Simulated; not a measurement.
# Screening length and gate capacitance of an AA-stacked bismuthene bilayer from the monolayer polarisability

A designer who puts a two-dimensional material between two gates needs to know how strongly the gates couple through it. If the response of one free sheet is enough to predict this, each new stack need not be computed afresh. The calculation below tries this for two sheets of bismuthene. Its first attempt at the capacitance contains an error, which a check exposes and which is then corrected.

## From one sheet to the capacitor

Let the gates carry charge densities +σ and −σ a distance d apart, with z along the normal. All fields are averaged over the plane of the sheets. There is no free charge between the gates, so Gauss's law gives the same displacement everywhere:

D = ε₀F(z) + P(z) = σ

In the empty regions P = 0 and the field is F₀ = σ/ε₀. The voltage is

V = ∫F dz = (1/ε₀) ∫(σ − P) dz = F₀d − (1/ε₀) ∫P dz

The bound charge density is ρ = −dP/dz, and P vanishes outside each sheet. Integration by parts over one sheet then gives its dipole p per cell area A:

∫P dz = −∫z (dP/dz) dz = ∫zρ dz = p/A

Each sheet therefore lowers the voltage by p/(ε₀A).

Three approximations now enter. The response is linear, p = αF. Each sheet keeps the α of a free monolayer. Each sheet also feels only the laterally averaged field of its neighbours, and since a uniformly polarised sheet makes no field outside itself, that field is F₀ for every layer. Hence

ℓᵢ = αᵢ/(ε₀Aᵢ)

V = F₀(d − Σℓᵢ)

C/A = σ/V = ε₀/(d − Σℓᵢ)

The layers act as capacitors in series. For a uniform slab of thickness h and permittivity ε, P = D(1 − 1/ε), so ℓ = h(1 − 1/ε). For an atomic sheet h and ε are each a matter of convention, but ℓ is not.

An oxide of thickness EOT has capacitance ε₀ε_ox/EOT per area. Equating the two gives

EOT = ε_ox(d − Σℓᵢ)

## The screening length

| quantity | symbol | value | unit | origin |
| --- | --- | --- | --- | --- |
| dipole of a cell per unit field along the normal, free bismuthene monolayer, atoms held, small fields | α_a | 0.4194 | e Å²/V | computed [1] |
| area of its cell | A_a | 15.84 | Å² | computed [1] |
| distance between the outermost atomic planes of the stack | t | 6.429 | Å | computed [1] |
| area of the stack's cell | A_s | 16.00 | Å² | computed [1] |
| distance between the mid-planes of neighbouring sheets | d_12 | 4.682 | Å | computed [2] |
| gap of the stack along its band path | E_g | 0.2510 | eV | computed [2] |
| distance from the outermost atoms to each gate's charge plane | g | 4 | Å | chosen condition |
| relative permittivity of SiO₂ in the definition of the equivalent oxide thickness | ε_ox | 3.9 | – | convention |

[1] Computed: unnamed code, plane-wave DFT, PBE-D3(BJ), built-in PAW; response to a field along the normal, atoms held.

[2] Computed: unnamed code, plane-wave DFT, PBE-D3(BJ), built-in PAW.

Constants: ε_0 = 8.8542×10⁻¹² F/m; e = 1.6022×10⁻¹⁹ C.

The polarisability is in e Å²/V, so ε₀ is first converted to matching units:

ε₀ = (8.8542×10⁻¹² F/m)/(1.6022×10⁻¹⁹ C) × 10⁻¹⁰ m/Å = 0.005526 e/(V Å)

For one monolayer,

ℓₐ = αₐ/(ε₀Aₐ) = 0.4194/(0.005526 × 15.84) = 4.791 Å

and for the stack,

ℓ = 2ℓₐ = 2 × 4.791 = 9.582 Å

## A first capacitance

The stack fills the space between the gates, so its span t = 6.429 Å is put for d. A capacitance is positive, so the magnitude of the difference is taken:

C/A = (8.8542×10⁻¹² F/m)/(|6.429 − 9.582| × 10⁻¹⁰ m) = 2.808 µF/cm²

where 1 F/m² = 100 µF/cm².

The magnitude bars deserve a check. Without them the length is

t − ℓ = 6.429 − 9.582 = −3.153 Å

The voltage would then oppose the field that charges the plates, and the stored energy would be negative. No capacitor does this. The slab formula gives the same warning: for any ε above 1, ℓ is smaller than h, so a body with this ℓ must be thicker than t.

The fault lies in putting t for d. The span t runs only between the outermost nuclei, whereas the electrons that screen the field reach beyond them. Gates placed at those nuclei would sit inside the electron cloud. The gates actually stand a distance g outside the outer atoms, and these two gaps are capacitors in series with the stack.

## The corrected capacitance

The distance between the gates is

d = t + 2g = 6.429 + 2 × 4 = 14.43 Å

and the thickness of vacuum with the same capacitance is

d_v = d − ℓ = 14.43 − 9.582 = 4.848 Å

This is positive, as it must be. It follows that

C/A = (8.8542×10⁻¹² F/m)/(4.848×10⁻¹⁰ m) = 1.826 µF/cm²

EOT = 3.9 × 4.848 Å = 1.89 nm

ε_eff = d/d_v = 14.43/4.848 = 2.98

The last value describes the whole space between the gates, gaps included, and is not a permittivity of bismuthene.

The stack's cell is slightly wider than that of the free sheet. Spreading the same two dipoles over the stack's cell gives

ℓ′ = 2αₐ/(ε₀Aₛ) = 2 × 0.4194/(0.005526 × 16.00) = 9.487 Å

## Against the whole stack in a field

The reference is a density-functional calculation of the complete bilayer in a uniform field, with the same functional as for the monolayer and the atoms held. It tests the addition of layers, not the functional.

| quantity | this estimate | held against | unit | estimate less reference |
| --- | --- | --- | --- | --- |
| screening length; reference: the whole stack in a field, dipole per area over ε₀ times the field | 9.582 | 9.308 (a) | Å | +0.27 (+2.9 %) |
| screening length with the stack's cell area | 9.487 | 9.308 (a) | Å | +0.18 (+1.9 %) |
| capacitance per area; reference: the same gates with the stack's own screening length | 1.826 | 1.729 (a) | µF/cm² | +0.097 (+5.6 %) |

(a) Full calculation, as in [1].

The sum screens too strongly. The change of cell area removes about a third of the excess, provided the dipole of a cell stays fixed as the cell widens. That is an assumption: in a sheet that screens almost like a metal, ℓ is set by thickness, and a wider cell would carry a larger dipole.

The contact between the sheets accounts for at least part of the excess: midway between them, the full calculation leaves more of the applied field than the sum of two free-sheet responses would. In a thicker stack at the same spacing, each further sheet would add d₁₂ to d and ℓₐ to the sum, changing d_v by

d₁₂ − ℓₐ = 4.682 − 4.791 ≈ −0.11 Å

A perfectly metallic layer would change it by zero, so free-sheet values cannot be added indefinitely: with enough layers d_v would become negative. In the full calculation the second sheet adds only 9.308 − 4.791 ≈ 4.5 Å, which is less than the spacing. A likely reason, argued here and not shown, is that the electron tails of the facing surfaces need the same space and confine each other. Local fields from the lateral structure of the dipoles may also contribute.

The capacitance is not a second independent test, because its reference uses the same gates with the stack's own ℓ. Its relative error is about twice as large because ℓ is about twice d_v. The equivalent oxide thickness is correspondingly too small, by about 5 %.

For this bilayer the sum is thus good enough for a first design estimate, but the capacitance belongs to the chosen gaps. Moving each gate outward by 0.5 Å would lower it by about a sixth. The gates are also ideal charge planes; a real metal close to the stack could exchange charge with it.

## The next calculation

The next step is to repeat the bilayer calculation with spin–orbit coupling and with the atoms free to move in the field.

Atomic motion can only increase the static response, so it would raise ℓ and the capacitance and lower the equivalent oxide thickness. In the free buckled monolayer this part vanishes to first order: inversion gives its two atoms equal effective charges, and neutrality makes their sum zero. In the bilayer, inner and outer atoms differ, and a contribution is allowed. Relaxation would therefore move the reference towards the estimate.

Spin–orbit coupling is strong in bismuth and absent from both sides of the comparison. It changes the gap and the order of the bands, and with them the screening. The computed gap along the band path is only 0.2510 eV, so the change may matter, but calculations without the coupling do not fix its sign.

Measured cost of this study's runs, whether or not they are used above (PBE-D3(BJ), Bi, k-mesh 12×12×1, cutoff 420 eV), on shared hosts:

| run | atoms | hardware | runs | wall time |
| --- | --- | --- | --- | --- |
| SCF, bands and DOS | 4 | 4 threads of Arm Neoverse V2 | 2 | 19 to 21 s each |
| SCF and bands | 4 | 4 threads of Arm Neoverse V2 | 4 | 14 to 15 s each |
| SCF, bands and DOS | 2 | 2 threads of AMD EPYC 7R43 (Zen 3) | 2 | 27 to 29 s each |
| SCF and bands | 2 | 2 threads of AMD EPYC 7R43 (Zen 3) | 4 | 16 to 18 s each |
| relaxation of atoms | 2 | 2 threads of AMD EPYC 7R43 (Zen 3) | 2 | 10 to 11 s each |
